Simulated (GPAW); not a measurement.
**Work function of Y2CO2 MXene monolayer at several levels**

How far do functional and basis move the work function of Y2CO2 MXene monolayer?

Main program and level: GPAW 26.7.0; GPAW, PAW setups; layer in a repeated cell with vacuum, relaxation of atoms and in-plane cell, in the first sound run; inputs show where later runs differ.

Most raw output is cut from this account.

## (1) Set-up

The cell holds 5 atoms: 2 O, 2 Y and 1 C. Cell: a = 3.478 Å, b = 3.478 Å, c = 21.263 Å, α = 90.0°, β = 90.0°, γ = 120.0°. Vacuum lies along c.

## (2) Relaxing the atoms

Forces are removed first; all later runs use this geometry.

Contents of run.py:

```python
import json
import numpy as np
from ase import Atoms
from ase.filters import FrechetCellFilter
from ase.optimize import BFGS
from gpaw import GPAW, PW

slab = Atoms(
    ['O', 'Y', 'C', 'Y', 'O'],
    positions=[
        [-0.00000, 2.00789, 8.00000],
        [1.73888, 1.00394, 9.25909],
        [0.00000, 0.00000, 10.63132],
        [-0.00000, 2.00789, 12.00355],
        [1.73888, 1.00394, 13.26263]],
    cell=[[3.47776, 0.0, 0.0], [-1.73888, 3.01183, 0.0], [0.0, 0.0, 21.2626]],
    pbc=[True, True, True])

slab.calc = GPAW(mode=PW(600), xc='PBE', kpts={'size': (9, 9, 1), 'gamma': True},
                 occupations={'name': 'fermi-dirac', 'width': 0.05}, nbands='160%',
                 convergence={'density': 1e-05}, maxiter=200,
                 symmetry={'tolerance': 1e-3}, txt='slab.txt')
result = {}
# The in-plane cell is free; stress needs a cell that repeats along all three vectors
path = []
opt = BFGS(FrechetCellFilter(slab, mask=[1, 1, 0, 0, 0, 1]), maxstep=0.2)
opt.attach(lambda: path.append((slab.get_potential_energy(), slab.positions.tolist(), slab.get_forces().tolist())))
result['relaxed'] = bool(opt.run(fmax=0.02, steps=45))
result['path'] = path
result['cell'] = slab.cell.tolist()
print('in-plane lattice', slab.cell.cellpar().round(4)[[0, 1, 5]])
energy = slab.get_potential_energy()
fermi = slab.calc.get_fermi_level()
v = slab.calc.get_electrostatic_potential().mean((0, 1)) - fermi
n = slab.calc.get_pseudo_density().mean((0, 1))
L = slab.cell[2, 2]
z = np.arange(len(v)) * L / len(v)
low, high = slab.positions[:, 2].min(), slab.positions[:, 2].max()
below, above = np.interp([low - 5.8, high + 5.8], z, v)
slopes = [np.interp(x, z, np.gradient(v, z)) for x in (low - 5.8, high + 5.8)]
eps = np.array([[slab.calc.get_eigenvalues(k, s) for k in range(len(slab.calc.get_ibz_k_points()))]
                for s in range(slab.calc.get_number_of_spins())]) - fermi
top, bottom = eps[eps < 0].max(), eps[eps > 0].min()
dipole = slab.get_dipole_moment()[2]
print(f'energy {energy:.4f} eV, Fermi level {fermi:.4f} eV, dipole {dipole:.5f} e A')
print(f'potential 5.8 A off the faces, from the Fermi level: lower {below:.4f} eV, upper {above:.4f} eV')
print(f'slope of the potential there: lower {slopes[0]:.5f}, upper {slopes[1]:.5f} eV/A')
print(f'nearest levels on the mesh: {top:.4f} and {bottom:.4f} eV')
print('magnetic moment', round(slab.get_magnetic_moment(), 3))
result.update(energy=energy, fermi=fermi, dipole=dipole, below=below, above=above, slopes=slopes, edges=[top, bottom],
              z=z.tolist(), v=v.tolist(), n=n.tolist(), positions=slab.positions.tolist(),
              forces=slab.get_forces(apply_constraint=False).tolist(), moments=slab.get_magnetic_moments().tolist())
json.dump(result, open('result.json', 'w'))
```

On the command line:

```console
> OMP_NUM_THREADS=1 OPENBLAS_NUM_THREADS=1 python run.py
```

Run time: 9.3 min. Hardware: 1 thread of Arm Neoverse V2, shared host; peak memory 0.41 GiB.

Numbers from this step:

| Quantity | Value |
| --- | --- |
| dipole along the normal | 5.61e-4 e·Å |
| levels nearest the Fermi level on the mesh | -0.03612, 0.007204 eV from the Fermi level |

Table of electrostatic potential energy of an electron (without an applied field's), less the Fermi level, planar mean by z:

z (Å), electrostatic potential energy of an electron (without an applied field's), less the Fermi level, planar mean (eV) and a bar from the least value:
```
      0.0        5.8 ##############################
      0.5        5.8 ##############################
      1.0        5.8 ##############################
      1.5        5.8 ##############################
      2.0        5.8 ##############################
      2.5        5.8 ##############################
      3.0        5.8 ##############################
      3.5        5.8 ##############################
      4.0        5.8 ##############################
      4.5        5.8 ##############################
      5.0        5.8 ##############################
      5.5        5.8 ##############################
      6.0        5.8 ##############################
      6.5        5.7 ##############################
      7.0        5.1 #############################
      7.5        2.2 #########################
      8.0      -10.0 ##########
      8.5      -14.7 ####
      9.0      -15.8 ##
      9.5       -4.4 #################
     10.0        0.2 #######################
     10.5       -5.1 ################
     11.0       -1.5 #####################
     11.5       -0.8 #####################
     12.0       -9.8 ##########
     12.5      -17.4 
     13.0      -12.9 ######
     13.5       -2.9 ###################
     14.0        4.2 ############################
     14.5        5.5 ##############################
     15.0        5.7 ##############################
     15.5        5.8 ##############################
     16.0        5.8 ##############################
     16.5        5.8 ##############################
     17.0        5.8 ##############################
     17.5        5.8 ##############################
     18.0        5.8 ##############################
     18.5        5.8 ##############################
     19.0        5.8 ##############################
     19.5        5.8 ##############################
     20.0        5.8 ##############################
     20.5        5.8 ##############################
     21.0        5.8 ##############################
```

Pseudo valence density, planar mean against z:

```csv
z (Å),"pseudo valence density, planar mean (e/Å³)"
5.0,7.4e-5
5.5,3.5e-4
6.0,0.00163
6.5,0.00793
7.0,0.0417
7.5,0.238
8.0,0.811
8.5,0.911
9.0,0.814
9.5,0.303
10.0,0.234
10.5,0.321
11.0,0.298
11.5,0.219
12.0,0.503
12.5,0.952
13.0,0.895
13.5,0.530
14.0,0.106
14.5,0.0188
15.0,0.00370
15.5,7.7e-4
16.0,1.6e-4
16.5,3.5e-5
```

The relaxation lowered the energy of the cell by 2.42 eV (energies extrapolated to zero smearing; the optimiser's log prints free energies). The largest force left on a free atom is 0.0049 eV/Å.

## (3) Plane waves, PBE

With the geometry fixed, the planar mean of the potential gives the vacuum level on each side.

This step: GPAW, PAW setups; slab in vacuum (GPAW 26.7.0).

The cell differs from the one that the last finished run ended in (c 21.263 → 21.129 Å).

Changes to run.py since step 2:

```diff
@@ -3,4 +3,2 @@
 from ase import Atoms
-from ase.filters import FrechetCellFilter
-from ase.optimize import BFGS
 from gpaw import GPAW, PW
@@ -10,23 +8,16 @@
     positions=[
-        [-0.00000, 2.00789, 8.00000],
-        [1.73888, 1.00394, 9.25909],
-        [0.00000, 0.00000, 10.63132],
-        [-0.00000, 2.00789, 12.00355],
-        [1.73888, 1.00394, 13.26263]],
-    cell=[[3.47776, 0.0, 0.0], [-1.73888, 3.01183, 0.0], [0.0, 0.0, 21.2626]],
-    pbc=[True, True, True])
+        [-0.00000, 2.01450, 8.00000],
+        [1.74460, 1.00724, 8.76036],
+        [-0.00000, 0.00000, 10.56462],
+        [-0.00000, 2.01450, 12.36889],
+        [1.74460, 1.00724, 13.12923]],
+    cell=[[3.4892, 0.0, 0.0], [-1.7446, 3.02174, 0.0], [0.0, 0.0, 21.1292]],
+    pbc=[True, True, False])
 
-slab.calc = GPAW(mode=PW(600), xc='PBE', kpts={'size': (9, 9, 1), 'gamma': True},
+slab.calc = GPAW(mode=PW(500), xc='PBE', kpts={'size': (9, 9, 1), 'gamma': True},
                  occupations={'name': 'fermi-dirac', 'width': 0.05}, nbands='160%',
                  convergence={'density': 1e-05}, maxiter=200,
+                 poissonsolver={'dipolelayer': 'xy'},
                  symmetry={'tolerance': 1e-3}, txt='slab.txt')
 result = {}
-# The in-plane cell is free; stress needs a cell that repeats along all three vectors
-path = []
-opt = BFGS(FrechetCellFilter(slab, mask=[1, 1, 0, 0, 0, 1]), maxstep=0.2)
-opt.attach(lambda: path.append((slab.get_potential_energy(), slab.positions.tolist(), slab.get_forces().tolist())))
-result['relaxed'] = bool(opt.run(fmax=0.02, steps=45))
-result['path'] = path
-result['cell'] = slab.cell.tolist()
-print('in-plane lattice', slab.cell.cellpar().round(4)[[0, 1, 5]])
 energy = slab.get_potential_energy()
```

Elapsed: 37 s, on 1 thread; peak memory 0.24 GiB.

Numbers from this step:

```yaml
dipole_along_the_normal: 6.36e-4 e·Å
levels_nearest_the_fermi_level_on_the_mesh: -0.03550, 0.006557 eV from the Fermi level
upper_work_function: 5.806 eV
lower_work_function: 5.817 eV
```

Electrostatic potential energy of an electron (without an applied field's), less the Fermi level, planar mean against z:

z (Å), electrostatic potential energy of an electron (without an applied field's), less the Fermi level, planar mean (eV) and a bar from the least value:
```
        0        5.8 ##############################
        1        5.8 ##############################
        2        5.8 ##############################
        3        5.8 ##############################
        4        5.8 ##############################
        5        5.8 ##############################
        6        5.8 ##############################
        7        4.9 #############################
        8      -11.3 #####
        9      -14.5 
       10        0.1 ######################
       11       -0.7 ####################
       12      -11.5 ####
       13      -12.6 ###
       14        4.5 ############################
       15        5.7 ##############################
       16        5.8 ##############################
       17        5.8 ##############################
       18        5.8 ##############################
       19        5.8 ##############################
       20        5.8 ##############################
       21        5.8 ##############################
```

Table of pseudo valence density, planar mean by z:

z (Å), pseudo valence density, planar mean (e/Å³) and a bar:
```
      5.0      0.000 
      5.5      0.000 
      6.0      0.002 
      6.5      0.010 
      7.0      0.053 ##
      7.5      0.305 ##########
      8.0      0.840 ##########################
      8.5      0.928 #############################
      9.0      0.731 #######################
      9.5      0.273 #########
     10.0      0.248 ########
     10.5      0.321 ##########
     11.0      0.284 #########
     11.5      0.225 #######
     12.0      0.580 ##################
     12.5      0.956 ##############################
     13.0      0.895 ############################
     13.5      0.448 ##############
     14.0      0.083 ###
     14.5      0.015 
     15.0      0.003 
     15.5      0.001 
     16.0      0.000 
     16.5      0.000
```

The potential is flat to 2.8e-4 eV/Å where it is read, so the vacuum is wide enough.

## (4) OptPBE vdW: xc = "optPBE-vdW"

The same geometry under optPBE-vdW, to see how far the functional moves the levels against the vacuum (the van der Waals functionals take revPBE setups).

Changes to run.py since step 3:

```diff
@@ -16,3 +16,3 @@
 
-slab.calc = GPAW(mode=PW(500), xc='PBE', kpts={'size': (9, 9, 1), 'gamma': True},
+slab.calc = GPAW(mode=PW(500), xc='optPBE-vdW', kpts={'size': (9, 9, 1), 'gamma': True},
                  occupations={'name': 'fermi-dirac', 'width': 0.05}, nbands='160%',
```

Elapsed: 48 s, on 1 thread; peak memory 0.42 GiB.

This step gave:

```
dipole along the normal                    : 6.35e-4 e·Å
levels nearest the Fermi level on the mesh : -8.42e-4, 0.007279 eV from the Fermi level
upper work function                        : 6.066 eV
lower work function                        : 6.077 eV
```

Table of electrostatic potential energy of an electron (without an applied field's), less the Fermi level, planar mean by z:

```csv
z (Å),"electrostatic potential energy of an electron (without an applied field's), less the Fermi level, planar mean (eV)"
0.0,6.07
0.5,6.08
1.0,6.08
1.5,6.08
2.0,6.08
2.5,6.08
3.0,6.08
3.5,6.08
4.0,6.08
4.5,6.08
5.0,6.07
5.5,6.06
6.0,6.03
6.5,5.87
7.0,5.15
7.5,1.37
8.0,-11.2
8.5,-15.5
9.0,-14.5
9.5,-3.27
10.0,0.149
10.5,-5.83
11.0,-0.707
11.5,-1.46
12.0,-11.5
12.5,-16.9
13.0,-12.5
13.5,-1.10
14.0,4.67
14.5,5.77
15.0,6.00
15.5,6.05
16.0,6.06
16.5,6.06
17.0,6.07
17.5,6.07
18.0,6.07
18.5,6.07
19.0,6.07
19.5,6.07
20.0,6.07
20.5,6.07
21.0,6.07
```

Pseudo valence density, planar mean against z:

z (Å), pseudo valence density, planar mean (e/Å³) and a bar:
```
     0.00      0.000 
     0.57      0.000 
     1.13      0.000 
     1.70      0.000 
     2.26      0.000 
     2.83      0.000 
     3.40      0.000 
     3.96      0.000 
     4.53      0.000 
     5.09      0.000 
     5.66      0.001 
     6.23      0.004 
     6.79      0.026 #
     7.36      0.180 ######
     7.92      0.802 #########################
     8.49      0.925 #############################
     9.06      0.667 #####################
     9.62      0.224 #######
    10.19      0.301 #########
    10.75      0.325 ##########
    11.32      0.212 #######
    11.89      0.445 ##############
    12.45      0.966 ##############################
    13.02      0.896 ############################
    13.58      0.345 ###########
    14.15      0.048 ##
    14.71      0.008 
    15.28      0.001 
    15.85      0.000 
    16.41      0.000 
    16.98      0.000 
    17.54      0.000 
    18.11      0.000 
    18.68      0.000 
    19.24      0.000 
    19.81      0.000 
    20.37      0.000 
    20.94      0.000
```

Force by atom:

```
atom  x (eV/Å)  y (eV/Å)  z (eV/Å)   size
  O1     0.000     0.000    -0.132  0.132
  Y2     0.000     0.000     0.006  0.006
  C3     0.000     0.000     0.000  0.000
  Y4     0.000     0.000    -0.006  0.006
  O5     0.000     0.000     0.132  0.132
```

The upper face's work function is 6.066 eV, against 5.806 eV in the first plane-wave PBE run at this geometry.

## (5) Self-consistent run: xc = "revPBE"

The same geometry under revPBE, to see how far the functional moves the levels against the vacuum.

Changes to run.py since step 4:

```diff
@@ -16,3 +16,3 @@
 
-slab.calc = GPAW(mode=PW(500), xc='optPBE-vdW', kpts={'size': (9, 9, 1), 'gamma': True},
+slab.calc = GPAW(mode=PW(500), xc='revPBE', kpts={'size': (9, 9, 1), 'gamma': True},
                  occupations={'name': 'fermi-dirac', 'width': 0.05}, nbands='160%',
```

It took 39 s on 1 thread; peak memory 0.24 GiB.

Numbers from this step:

```yaml
dipole_along_the_normal: 6.36e-4 e·Å
levels_nearest_the_fermi_level_on_the_mesh: -0.03915, 0.006229 eV from the Fermi level
upper_work_function: 5.666 eV
lower_work_function: 5.677 eV
```

The upper face's work function is 5.666 eV, against 5.806 eV in the first plane-wave PBE run at this geometry.

## (6) Self-consistent run: xc = "vdW-DF2"

The same geometry under vdW-DF2, to see how far the functional moves the levels against the vacuum (the van der Waals functionals take revPBE setups).

Changes to run.py since step 5:

```diff
@@ -16,3 +16,3 @@
 
-slab.calc = GPAW(mode=PW(500), xc='revPBE', kpts={'size': (9, 9, 1), 'gamma': True},
+slab.calc = GPAW(mode=PW(500), xc='vdW-DF2', kpts={'size': (9, 9, 1), 'gamma': True},
                  occupations={'name': 'fermi-dirac', 'width': 0.05}, nbands='160%',
```

Elapsed: 50 s, on 1 thread; peak memory 0.42 GiB.

This step gave:

* dipole along the normal: 6.35e-4 e·Å
* levels nearest the Fermi level on the mesh: -0.003650, 0.1217 eV from the Fermi level
* upper work function: 6.286 eV
* lower work function: 6.297 eV

The upper face's work function is 6.286 eV, against 5.806 eV in the first plane-wave PBE run at this geometry.

## (7) Self-consistent run: xc = "RPBE"

The same geometry under RPBE, to see how far the functional moves the levels against the vacuum.

Changes to run.py since step 6:

```diff
@@ -16,3 +16,3 @@
 
-slab.calc = GPAW(mode=PW(500), xc='vdW-DF2', kpts={'size': (9, 9, 1), 'gamma': True},
+slab.calc = GPAW(mode=PW(500), xc='RPBE', kpts={'size': (9, 9, 1), 'gamma': True},
                  occupations={'name': 'fermi-dirac', 'width': 0.05}, nbands='160%',
```

Wall time 38 s (1 thread); peak memory 0.24 GiB.

Numbers from this step:

- dipole along the normal: 6.36e-4 e·Å
- levels nearest the Fermi level on the mesh: -0.03866, 0.005837 eV from the Fermi level
- upper work function: 5.662 eV
- lower work function: 5.673 eV

Table of electrostatic potential energy of an electron (without an applied field's), less the Fermi level, planar mean by z:

z (Å), electrostatic potential energy of an electron (without an applied field's), less the Fermi level, planar mean (eV) and a bar from the least value:
```
      0.0        5.7 ##############################
      0.5        5.7 ##############################
      1.0        5.7 ##############################
      1.5        5.7 ##############################
      2.0        5.7 ##############################
      2.5        5.7 ##############################
      3.0        5.7 ##############################
      3.5        5.7 ##############################
      4.0        5.7 ##############################
      4.5        5.7 ##############################
      5.0        5.7 ##############################
      5.5        5.7 ##############################
      6.0        5.6 ##############################
      6.5        5.5 ##############################
      7.0        4.8 #############################
      7.5        1.1 ########################
      8.0      -11.4 #######
      8.5      -15.6 ##
      9.0      -14.6 ###
      9.5       -3.4 ##################
     10.0        0.0 #######################
     10.5       -6.0 ###############
     11.0       -0.9 #####################
     11.5       -1.6 ####################
     12.0      -11.6 #######
     12.5      -17.1 
     13.0      -12.8 ######
     13.5       -1.4 #####################
     14.0        4.3 ############################
     14.5        5.4 ##############################
     15.0        5.6 ##############################
     15.5        5.6 ##############################
     16.0        5.7 ##############################
     16.5        5.7 ##############################
     17.0        5.7 ##############################
     17.5        5.7 ##############################
     18.0        5.7 ##############################
     18.5        5.7 ##############################
     19.0        5.7 ##############################
     19.5        5.7 ##############################
     20.0        5.7 ##############################
     20.5        5.7 ##############################
     21.0        5.7 ##############################
```

The upper face's work function is 5.662 eV, against 5.806 eV in the first plane-wave PBE run at this geometry.

(Continued in part 2 of 2.)

[Logs are printed without paths, hosts, clocks, repeated set-up lines and the standing remarks that a program may print on its own settings, such as how far it seeks lower states.]

[Hosts, paths, dates, database ids (printed as entryN), source tags and the programs' standing remarks are cut or masked in the printed files.]
